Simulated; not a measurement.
**CO on Pd(111): change of the work function**

How does CO on the fcc site change the work function of Pd(111) as the layer fills?

Method: plane-wave DFT, PBE-D3(BJ), built-in PAW.

This is a report of a sequence of runs, with most program output left out.

## (1) The starting structure

The cell holds 4 atoms: 4 Pd. Its edges and angles: a = 2.751 Å, b = 2.751 Å, c = 24.738 Å, α = 90.0°, β = 90.0°, γ = 60.0°. Vacuum lies along c.

## (2) The clean slab

The bare slab comes first, as the zero from which every change is counted. The two lowest layers are held at bulk places and the upper ones relax. The dipole correction removes the false field that a one-sided slab makes across the periodic vacuum, so each face gets a flat vacuum level of its own.

input.yaml

```yaml
crystal:
  lattice:
    - [2.7506453788, 0.0, 0.0]
    - [1.3753226894, 2.3821287749, 0.0]
    - [0.0, 0.0, 24.7376776414]
  atoms:
    - { symbol: Pd, position: [0.0, 0.0, 0.3638174986] }
    - { symbol: Pd, position: [0.3333333333, 0.3333333333, 0.4546058329] }
    - { symbol: Pd, position: [0.6666666667, 0.6666666667, 0.5453941671] }
    - { symbol: Pd, position: [0.0, 0.0, 0.6361825014] }
kpoints:
  mp_grid: { grid: [12, 12, 1] }
hamiltonian:
  xc: pbe
  dispersion: d3bj
scf:
  occupations: { method: fermi_dirac, width: 0.1 }
  convergence: { dr2_threshold: 1.0e-08 }
efield:
  axis: 3
  dipole_correction: true
  ramp_position: 0.97
  ramp_width: 0.06
relax:
  f_tol: 0.02
  max_steps: 60
  constraints: [{ sites: [0, 1] }]
output:
  write_potential: true
  write_density: true
  volumetric_format: npy
```

The run is started by

```bash
$ dft run input.yaml --threads 4 --pin off --max-ram 12288MiB --backend cpu --events-out ev --progress --plain --runs-dir out
```

Wall time 9.4 s (4 threads of Arm Neoverse V2, shared host); peak memory 0.48 GiB; 35 s of CPU time.

The steps of the relaxation:

```csv
step,energy less that of the first step (eV),largest force component (eV/Å)
1,0.0000,0.1570
2,-0.0013,0.0858
3,-0.0018,0.0032
```

The run keeps the 6 symmetry operations that it works with, so distortions that break them were not tested.

The atoms that moved most (Å):

```csv
atom,dx,dy,dz,length
Pd4,0.000,0.000,0.022,0.022
```

Final coordinates:

```cif
data_structure
_symmetry_space_group_name_H-M 'P 1'
_symmetry_Int_Tables_number 1
_cell_length_a 2.7506
_cell_length_b 2.7506
_cell_length_c 24.7377
_cell_angle_alpha 90.000
_cell_angle_beta 90.000
_cell_angle_gamma 60.000
_cell_volume 162.09
loop_
_atom_site_label
_atom_site_type_symbol
_atom_site_fract_x
_atom_site_fract_y
_atom_site_fract_z
_atom_site_occupancy
Pd1 Pd 0.00000 0.00000 0.36382 1
Pd2 Pd 0.33333 0.33333 0.45461 1
Pd3 Pd 0.66667 0.66667 0.54527 1
Pd4 Pd 0.00000 0.00000 0.63706 1
```

Numbers from this step:

| Quantity | Value |
| --- | --- |
| energy at zero smearing | -27892.2892 eV |
| work function, upper face | 5.249 eV |
| dipole along the normal | -2.98e-4 e·Å |

Running mean over 2.246 Å of the planar mean; the ramp of the sawtooth is left out. The electron's electrostatic potential energy less the Fermi level by z:

```csv
z (Å),electron's electrostatic potential energy less the Fermi level (eV)
3.5,5.24
4.0,5.24
4.5,5.24
5.0,5.24
5.5,5.23
6.0,5.19
6.5,5.03
7.0,4.40
7.5,1.78
8.0,-3.11
8.5,-7.04
9.0,-8.25
9.5,-8.44
10.0,-8.50
10.5,-8.54
11.0,-8.60
11.5,-8.65
12.0,-8.67
12.5,-8.68
13.0,-8.66
13.5,-8.60
14.0,-8.43
14.5,-8.25
15.0,-8.27
15.5,-8.32
16.0,-7.90
16.5,-5.48
17.0,-0.603
17.5,3.40
18.0,4.82
18.5,5.14
19.0,5.22
19.5,5.24
20.0,5.25
20.5,5.25
21.0,5.25
21.5,5.25
```

The relaxation took 3 steps and lowered the energy by 0.0018 eV; the largest force on the free atoms ends at 0.0032 eV/Å.

The work function of the upper face is 5.25 eV.

## (3) Adsorbate added, k-mesh 4×4×1, coverage 0.111 ML

System of this step: CO/Pd(111). The cell holds 38 atoms: 36 Pd, 1 C and 1 O. Cell: a = 8.252 Å, b = 8.252 Å, c = 27.369 Å, α = 90.0°, β = 90.0°, γ = 60.0°. Vacuum lies along c.

The clean slab as it ended is repeated in the plane and the adsorbate is set on one face; the cell's size fixes the coverage, and the k-mesh shrinks with it to keep the sampling density about even. Adsorbate and upper layers relax, since the dipole depends on the height.

input.yaml

```yaml
crystal:
  lattice:
    - [8.2519361365, 0.0, 0.0]
    - [4.1259680682, 7.1463863246, 0.0]
    - [0.0, 0.0, 27.3685838625]
  atoms:
    - { symbol: Pd, position: [0.0, 0.0, 0.3288441976] }
    - { symbol: Pd, position: [0.1111111111, 0.1111111111, 0.4109051679] }
    - { symbol: Pd, position: [0.2222222222, 0.2222222222, 0.4928521143] }
    - { symbol: Pd, position: [0.0, 0.0, 0.5758164] }
    - { symbol: Pd, position: [0.0, 0.3333333333, 0.3288441976] }
    - { symbol: Pd, position: [0.1111111111, 0.4444444444, 0.4109051679] }
    - { symbol: Pd, position: [0.2222222222, 0.5555555556, 0.4928521143] }
    - { symbol: Pd, position: [0.0, 0.3333333333, 0.5758164] }
[... 26 atom lines left out ...]
    - { symbol: Pd, position: [0.8888888889, 0.8888888889, 0.4928521143] }
    - { symbol: Pd, position: [0.6666666667, 0.6666666667, 0.5758164] }
    - { symbol: C, position: [0.1111111111, 0.1111111111, 0.6287714391] }
    - { symbol: O, position: [0.1111111111, 0.1111111111, 0.6711558024] }
kpoints:
  mp_grid: { grid: [4, 4, 1] }
hamiltonian:
  xc: pbe
  dispersion: d3bj
scf:
  occupations: { method: fermi_dirac, width: 0.1 }
  convergence: { dr2_threshold: 1.0e-08 }
efield:
  axis: 3
  dipole_correction: true
  ramp_position: 0.97
  ramp_width: 0.06
relax:
  f_tol: 0.02
  max_steps: 60
  constraints:
    - { sites: [0, 1, 4, 5, 8, 9, 12, 13, 16, 17, 20, 21, 24, 25, 28, 29, 32, 33] }
output:
  bader: true
  write_potential: true
  write_density: true
  volumetric_format: npy
```

Elapsed: 11 min, on 4 threads; peak memory 8.5 GiB; 32 min of CPU time.

The steps of the relaxation:

```csv
step,energy less that of the first step (eV),largest force component (eV/Å)
1,0.0000,2.2473
2,-0.0896,1.2774
3,-0.1207,0.3985
4,-0.1266,0.1526
5,-0.1268,0.0014
```

The run keeps the 6 symmetry operations that it works with, so distortions that break them were not tested.

The atoms that moved most (Å):

```csv
atom,dx,dy,dz,length
C37,0.000,0.000,-0.082,0.082
Pd4,-0.014,-0.008,0.071,0.073
Pd16,0.014,-0.008,0.071,0.073
Pd8,0.000,0.016,0.071,0.073
O38,0.000,0.000,-0.059,0.059
Pd24,0.000,-0.018,-0.006,0.019
Pd32,-0.016,0.009,-0.006,0.019
Pd20,0.016,0.009,-0.006,0.019
```

Final coordinates:

```cif
data_structure
_symmetry_space_group_name_H-M 'P 1'
_symmetry_Int_Tables_number 1
_cell_length_a 8.2519
_cell_length_b 8.2519
_cell_length_c 27.3686
_cell_angle_alpha 90.000
_cell_angle_beta 90.000
_cell_angle_gamma 60.000
_cell_volume 1613.97
loop_
_atom_site_label
_atom_site_type_symbol
_atom_site_fract_x
_atom_site_fract_y
_atom_site_fract_z
_atom_site_occupancy
Pd1 Pd 0.00000 0.00000 0.32884 1
Pd2 Pd 0.11111 0.11111 0.41091 1
Pd3 Pd 0.22209 0.22209 0.49322 1
Pd4 Pd 0.99888 0.99888 0.57841 1
Pd5 Pd 0.00000 0.33333 0.32884 1
Pd6 Pd 0.11111 0.44444 0.41091 1
Pd7 Pd 0.22204 0.55565 0.49265 1
Pd8 Pd 0.99888 0.33558 0.57841 1
Pd9 Pd 0.00000 0.66667 0.32884 1
Pd10 Pd 0.11111 0.77778 0.41091 1
Pd11 Pd 0.22209 0.88916 0.49322 1
Pd12 Pd 0.00012 0.66661 0.57585 1
Pd13 Pd 0.33333 0.00000 0.32884 1
Pd14 Pd 0.44444 0.11111 0.41091 1
Pd15 Pd 0.55565 0.22204 0.49265 1
Pd16 Pd 0.33558 0.99888 0.57841 1
Pd17 Pd 0.33333 0.33333 0.32884 1
Pd18 Pd 0.44444 0.44444 0.41091 1
Pd19 Pd 0.55565 0.55565 0.49265 1
Pd20 Pd 0.33461 0.33461 0.57558 1
Pd21 Pd 0.33333 0.66667 0.32884 1
Pd22 Pd 0.44444 0.77778 0.41091 1
Pd23 Pd 0.55485 0.88924 0.49325 1
Pd24 Pd 0.33461 0.66411 0.57558 1
Pd25 Pd 0.66667 0.00000 0.32884 1
Pd26 Pd 0.77778 0.11111 0.41091 1
Pd27 Pd 0.88916 0.22209 0.49322 1
Pd28 Pd 0.66661 0.00012 0.57585 1
Pd29 Pd 0.66667 0.33333 0.32884 1
Pd30 Pd 0.77778 0.44444 0.41091 1
Pd31 Pd 0.88924 0.55485 0.49325 1
Pd32 Pd 0.66411 0.33461 0.57558 1
Pd33 Pd 0.66667 0.66667 0.32884 1
Pd34 Pd 0.77778 0.77778 0.41091 1
Pd35 Pd 0.88924 0.88924 0.49325 1
Pd36 Pd 0.66661 0.66661 0.57585 1
C37 C 0.11111 0.11111 0.62578 1
O38 O 0.11111 0.11111 0.66902 1
```

Numbers from this step:

- energy at zero smearing: -251849.5008 eV
- work function, upper face: 5.731 eV
- work function, lower face: 5.236 eV
- dipole along the normal: -0.1612 e·Å
- step between the vacuum levels: 0.4947 eV

Running mean over 2.246 Å of the planar mean; the ramp of the sawtooth is left out. The electron's electrostatic potential energy less the Fermi level by z:

```csv
z (Å),electron's electrostatic potential energy less the Fermi level (eV)
3.5,5.24
4.0,5.24
4.5,5.24
5.0,5.23
5.5,5.22
6.0,5.18
6.5,5.02
7.0,4.39
7.5,1.78
8.0,-3.12
8.5,-7.03
9.0,-8.26
9.5,-8.44
10.0,-8.50
10.5,-8.53
11.0,-8.59
11.5,-8.63
12.0,-8.62
12.5,-8.61
13.0,-8.62
13.5,-8.58
14.0,-8.39
14.5,-8.15
15.0,-8.21
15.5,-8.43
16.0,-8.35
16.5,-6.31
17.0,-1.67
17.5,2.30
18.0,3.96
18.5,4.74
19.0,5.13
19.5,5.46
20.0,5.68
20.5,5.72
21.0,5.73
21.5,5.73
22.0,5.73
22.5,5.73
23.0,5.73
23.5,5.73
24.0,5.73
```

The relaxation took 5 steps and lowered the energy by 0.13 eV; the largest force on the free atoms ends at 0.0014 eV/Å.

The covered face has 5.73 eV, +0.48 eV against the clean one; the bare back face has moved by -0.00 eV, a measure of how thin the slab is.

## (4) Adsorbate added, k-mesh 6×6×1, coverage 0.25 ML

System of this step: CO/Pd(111). The cell holds 18 atoms: 16 Pd, 1 C and 1 O. Its edges and angles: a = 5.501 Å, b = 5.501 Å, c = 27.369 Å, α = 90.0°, β = 90.0°, γ = 60.0°. Vacuum lies along c.

Another coverage, to see how the dipoles act on each other as their distance changes.

input.yaml

```yaml
crystal:
  lattice:
    - [5.5012907577, 0.0, 0.0]
    - [2.7506453788, 4.7642575497, 0.0]
    - [0.0, 0.0, 27.3685838625]
  atoms:
    - { symbol: Pd, position: [0.0, 0.0, 0.3288441976] }
    - { symbol: Pd, position: [0.1666666667, 0.1666666667, 0.4109051679] }
    - { symbol: Pd, position: [0.3333333333, 0.3333333333, 0.4928521143] }
    - { symbol: Pd, position: [0.0, 0.0, 0.5758164] }
    - { symbol: Pd, position: [0.0, 0.5, 0.3288441976] }
    - { symbol: Pd, position: [0.1666666667, 0.6666666667, 0.4109051679] }
    - { symbol: Pd, position: [0.3333333333, 0.8333333333, 0.4928521143] }
    - { symbol: Pd, position: [0.0, 0.5, 0.5758164] }
    - { symbol: Pd, position: [0.5, 0.0, 0.3288441976] }
    - { symbol: Pd, position: [0.6666666667, 0.1666666667, 0.4109051679] }
    - { symbol: Pd, position: [0.8333333333, 0.3333333333, 0.4928521143] }
    - { symbol: Pd, position: [0.5, 0.0, 0.5758164] }
    - { symbol: Pd, position: [0.5, 0.5, 0.3288441976] }
    - { symbol: Pd, position: [0.6666666667, 0.6666666667, 0.4109051679] }
    - { symbol: Pd, position: [0.8333333333, 0.8333333333, 0.4928521143] }
    - { symbol: Pd, position: [0.5, 0.5, 0.5758164] }
    - { symbol: C, position: [0.1666666667, 0.1666666667, 0.6287714391] }
    - { symbol: O, position: [0.1666666667, 0.1666666667, 0.6711558024] }
kpoints:
  mp_grid: { grid: [6, 6, 1] }
hamiltonian:
  xc: pbe
  dispersion: d3bj
scf:
  occupations: { method: fermi_dirac, width: 0.1 }
  convergence: { dr2_threshold: 1.0e-08 }
efield:
  axis: 3
  dipole_correction: true
  ramp_position: 0.97
  ramp_width: 0.06
relax:
  f_tol: 0.02
  max_steps: 60
  constraints: [{ sites: [0, 1, 4, 5, 8, 9, 12, 13] }]
output:
  bader: true
  dos: { projected: true, e_range: [-8, 4] }
  write_potential: true
  write_density: true
  volumetric_format: npy
  elf: true
```

Wall time 2.4 min (4 threads); peak memory 3 GiB; 9.5 min of CPU time.

The steps of the relaxation:

```csv
step,energy less that of the first step (eV),largest force component (eV/Å)
1,0.0000,2.0459
2,-0.0711,1.0944
3,-0.0951,0.2772
4,-0.0936,0.7570
5,-0.0976,0.0060
```

Relaxation step 4 was tried and not accepted.

The run keeps the 6 symmetry operations that it works with, so distortions that break them were not tested.

The atoms that moved most (Å):

```csv
atom,dx,dy,dz,length
C17,0.000,0.000,-0.068,0.068
Pd8,0.000,0.010,0.063,0.064
Pd12,0.008,-0.005,0.063,0.064
Pd4,-0.008,-0.005,0.063,0.064
O18,0.000,0.000,-0.049,0.049
Pd15,0.000,0.000,0.036,0.036
Pd16,0.000,0.000,-0.013,0.013
```

The relaxed structure:

```xyz
18
Lattice="5.5013 0.0000 0.0000 2.7506 4.7643 0.0000 0.0000 0.0000 27.3686" Properties=species:S:1:pos:R:3
Pd    0.0000    0.0000    9.0000
Pd    1.3753    0.7940   11.2459
Pd    2.7495    1.5874   13.4911
Pd   -0.0083   -0.0048   15.8227
Pd    1.3753    2.3821    9.0000
Pd    2.7506    3.1762   11.2459
Pd    4.1260    3.9716   13.4911
Pd    1.3753    2.3917   15.8227
Pd    2.7506    0.0000    9.0000
Pd    4.1260    0.7940   11.2459
Pd    5.5025    1.5874   13.4911
Pd    2.7590   -0.0048   15.8227
Pd    4.1260    2.3821    9.0000
Pd    5.5013    3.1762   11.2459
Pd    6.8766    3.9702   13.5248
Pd    4.1260    2.3821   15.7458
C     1.3753    0.7940   17.1401
O     1.3753    0.7940   18.3200
```

This step gave:

| Property | Result |
| --- | --- |
| energy at zero smearing | -112388.0001 eV |
| work function, upper face | 6.193 eV |
| work function, lower face | 5.225 eV |
| dipole along the normal | -0.1402 e·Å |
| step between the vacuum levels | 0.9679 eV |

The density of states has structure finer than the step of the table below, so its rows give means over 0.5 eV, whole bins alone (the curve runs from -8 to 1.98 eV). Peaks (eV: height): -6.23: 83.3, -3.52: 59.6, -2.62: 78.3, -2.53: 61.5, -2.41: 69.4, -1.62: 59.1, -0.24: 59.7.

Density of states against energy, zero at the Fermi level; means over each step:

```csv
energy (eV),density of states (states/eV a cell)
-7.5,0
-7.0,0.485
-6.5,8.03
-6.0,5.59
-5.5,2.04
-5.0,10.5
-4.5,31.3
-4.0,28.2
-3.5,26.8
-3.0,27.8
-2.5,44.5
-2.0,31.6
-1.5,29.4
-1.0,37.0
-0.5,33.0
0.0,30.7
0.5,5.12
1.0,5.66
1.5,4.51
```

Projected DOS per atom over height of the atomic layer and energy from the Fermi level. Layers: Pd4 Pd4 Pd4 Pd4 C O from below.

Ten even steps from '_' (0.00 states/eV) to '@' (4.95 states/eV), each cell a mean:
```
____________
____________
____________
____________
======::____
==------____
++----==____
==::--==____
==::::==____
++======__..
========__..
::::----____
--::::--____
--====--____
..====..____
__....______
____________
____________
________##@@
__________::
____________
____________
```
Columns: height of the atomic layer (Å) from 9 to 18.3 (not evenly spaced); rows upwards: energy from the Fermi level (eV) from -7.96 to 1.95.

Valence density in the ca plane at fractional y = 0.167, with atoms of Pd and C and O within 0.2 Å of it. It is the smooth field of the valence electrons, not physical close to the nuclei.

Ten steps, logarithmic in the rise over the least value, from '0' (0 e/Å³) to '9' (13 e/Å³), each cell a mean:
```
45542222222235543234553211111000000000000000
45542223322235543234553210000000000000000000
34432245643234432223432100000000000000000000
22222368974222221112221100000000000000000000
12222489985222221112221100000000000000000000
22222479985222221112221100000000000000000000
23322357763223322123332100000000000000000000
45532233432234542224553100000000000000000000
45542222222235653234553210000000000000000000
34432234432234542224543322222100000000000000
23322357763223332122333444555210000000000000
12222479985222221112234556787410000000000000
12222489985222211111234556787520000000000000
22222368974222221112234555676310000000000000
34432245542233432223443333333100000000000000
```
Columns run along c (16.0 Å, from fractional 0.31 to 0.89 of the cell), rows up along a (5.5 Å). Atoms in or near the plane, at fractional coordinates: Pd at (0.41, 0.17), Pd at (0.41, 0.67), C at (0.63, 0.17), O at (0.67, 0.17).

ELF in the ca plane at fractional y = 0.167, with atoms of Pd and C and O within 0.2 Å of it. It is the smooth field of the valence electrons, not physical close to the nuclei.

Ten even steps from '0' (0.00) to '9' (0.87), each cell a mean:
```
34432222222234432223443321245421000000000000
34432222222234432223443210001100000000000000
23322234432223322222332210000000000000000000
22222255553222221112222110000000000000000000
22222354454222221112222110000000000000000000
22222355453222221112222110000000000000000000
22222245542222222122222210000000000000000000
34332222322223432223443210000000000000000000
34432222222234432223443211123210000000000000
34322223322223432223333443467631000000000000
22222245542222221122225866789862000000000000
22222355453222221111138737869973000000000000
22222354454222221111138617849974100000000000
22222255553222221112227857889973000000000000
23322234432223322122323665688752000000000000
```
Columns run along c (16.0 Å, from fractional 0.31 to 0.89 of the cell), rows up along a (5.5 Å). Atoms in or near the plane, at fractional coordinates: Pd at (0.41, 0.17), Pd at (0.41, 0.67), C at (0.63, 0.17), O at (0.67, 0.17).

Electrostatic potential energy in the ca plane at fractional y = 0.167, with atoms of Pd and C and O within 0.2 Å of it. With pseudopotentials it is smooth inside the atoms' cores, unlike the true potential.

Ten even steps from '0' (-45 eV) to '9' (9 eV), each cell a mean:
```
64578998889975468886457899999999999999999999
75578988889975468886457999999999999999999999
87789875468987678988778999999999999999999999
98899730026898889998889999999999999999999999
99999610005899999999999999999999999999999999
99999720015899999999899999999999999999999999
88889852247988889998788999999999999999999999
75678987789986568987568999999999999999999999
64478998899875458886457899999999999999999999
76678987788986568987567889999999999999999999
88889852247888789998887646757999999999999999
99999720015899999999886101102799999999999999
99999610005899999999986000001799999999999999
98899730026898889998887314424899999999999999
87789875468987778987678778889999999999999999
```
Columns run along c (16.0 Å, from fractional 0.31 to 0.89 of the cell; values clipped at the 3rd and 97th percentile), rows up along a (5.5 Å). Atoms in or near the plane, at fractional coordinates: Pd at (0.41, 0.17), Pd at (0.41, 0.67), C at (0.63, 0.17), O at (0.67, 0.17).

The relaxation took 5 steps and lowered the energy by 0.098 eV; the largest force on the free atoms ends at 0.0060 eV/Å.

By hand: a sheet of dipoles makes a step −p/(ε₀A) in the electron's potential. With e/ε₀ = 180.95 V·Å, p = -0.1402 e·Å and A = 26.21 Å², that is −180.95 × (-0.1402) / 26.21 = +0.968 eV, and the two vacuum levels of the run differ by +0.968 eV.

The covered face has 6.19 eV, +0.94 eV against the clean one; the bare back face has moved by -0.02 eV, a measure of how thin the slab is.

## (5) The covered slab, k-mesh 6×6×1, coverage 0.5 ML

System of this step: CO/Pd(111). The cell holds 20 atoms: 16 Pd, 2 C and 2 O. Its edges and angles: a = 5.501 Å, b = 5.501 Å, c = 27.369 Å, α = 90.0°, β = 90.0°, γ = 60.0°. Vacuum lies along c.

Edit input.yaml of step 4 so:

```diff
@@ -23,3 +23,5 @@
     - { symbol: C, position: [0.1666666667, 0.1666666667, 0.6287714391] }
+    - { symbol: C, position: [0.6666666667, 0.1666666667, 0.6287714391] }
     - { symbol: O, position: [0.1666666667, 0.1666666667, 0.6711558024] }
+    - { symbol: O, position: [0.6666666667, 0.1666666667, 0.6711558024] }
 kpoints:
@@ -47,2 +49 @@
   volumetric_format: npy
-  elf: true
```

Wall time 4.6 min (4 threads); peak memory 3.6 GiB.

Relaxation path:

```csv
step,energy less that of the first step (eV),largest force component (eV/Å)
1,0.0000,1.5226
2,-0.1046,0.7984
3,-0.1419,0.1746
4,-0.1457,0.1401
5,-0.1461,0.0072
```

The run keeps the 4 symmetry operations that it works with, so distortions that break them were not tested.

The atoms that moved most (Å):

```csv
atom,dx,dy,dz,length
Pd4,0.000,-0.030,0.105,0.109
Pd12,0.000,-0.030,0.105,0.109
O19,0.000,0.103,-0.009,0.103
O20,0.000,0.103,-0.009,0.103
C17,0.000,0.063,-0.021,0.067
C18,0.000,0.063,-0.021,0.067
Pd16,0.000,-0.018,0.040,0.044
Pd8,0.000,-0.018,0.040,0.044
```

Final coordinates:

```xyz
20
Lattice="5.5013 0.0000 0.0000 2.7506 4.7643 0.0000 0.0000 0.0000 27.3686" Properties=species:S:1:pos:R:3
Pd    0.0000    0.0000    9.0000
Pd    1.3753    0.7940   11.2459
Pd    2.7506    1.5809   13.4855
Pd    0.0000   -0.0302   15.8640
Pd    1.3753    2.3821    9.0000
Pd    2.7506    3.1762   11.2459
Pd    4.1260    3.9650   13.5296
Pd    1.3753    2.3639   15.7988
Pd    2.7506    0.0000    9.0000
Pd    4.1260    0.7940   11.2459
Pd    5.5013    1.5809   13.4855
Pd    2.7506   -0.0302   15.8640
Pd    4.1260    2.3821    9.0000
Pd    5.5013    3.1762   11.2459
Pd    6.8766    3.9650   13.5296
Pd    4.1260    2.3639   15.7988
C     1.3753    0.8572   17.1878
C     4.1260    0.8572   17.1878
O     1.3753    0.8970   18.3597
O     4.1260    0.8970   18.3597
```

The density of states has structure finer than the step of the table below, so its rows give means over 0.5 eV, whole bins alone (the curve runs from -8 to 1.98 eV). Peaks (eV: height): -3.40: 52.8, -2.80: 54.0, -2.74: 54.7, -2.62: 70.6, -2.29: 52.8, -1.62: 58.0, -1.08: 45.9.

Density of states against energy, zero at the Fermi level; means over each step:

```csv
energy (eV),density of states (states/eV a cell)
-7.5,2.03
-7.0,5.67
-6.5,9.86
-6.0,5.06
-5.5,2.93
-5.0,12.8
-4.5,33.0
-4.0,27.7
-3.5,26.2
-3.0,31.1
-2.5,40.8
-2.0,32.7
-1.5,30.3
-1.0,35.1
-0.5,32.4
0.0,26.5
0.5,4.57
1.0,6.35
1.5,4.19
```

The relaxation took 5 steps and lowered the energy by 0.15 eV; the largest force on the free atoms ends at 0.0072 eV/Å.

The covered face has 6.54 eV, +1.29 eV against the clean one; the bare back face has moved by -0.03 eV, a measure of how thin the slab is.

[end of part 1 of 2]

[Logs are printed without paths, hosts, clocks, repeated set-up lines and the standing remarks that a program may print on its own settings, such as how far it seeks lower states.]

[Hosts, paths, dates, database ids (printed as entryN), source tags and the programs' standing remarks are cut or masked in the printed files.]

[Maps of the electrostatic potential energy from the program leave out the sawtooth potential of an applied field or a dipole correction, so their vacuum need not be flat; planar profiles and work functions include it.]

[The density of states shown here was stored with 400 of the rows of the run's finer table, so its peaks can read low, often by over a quarter, or be missed, and its means over a window can be off by a tenth or more.]
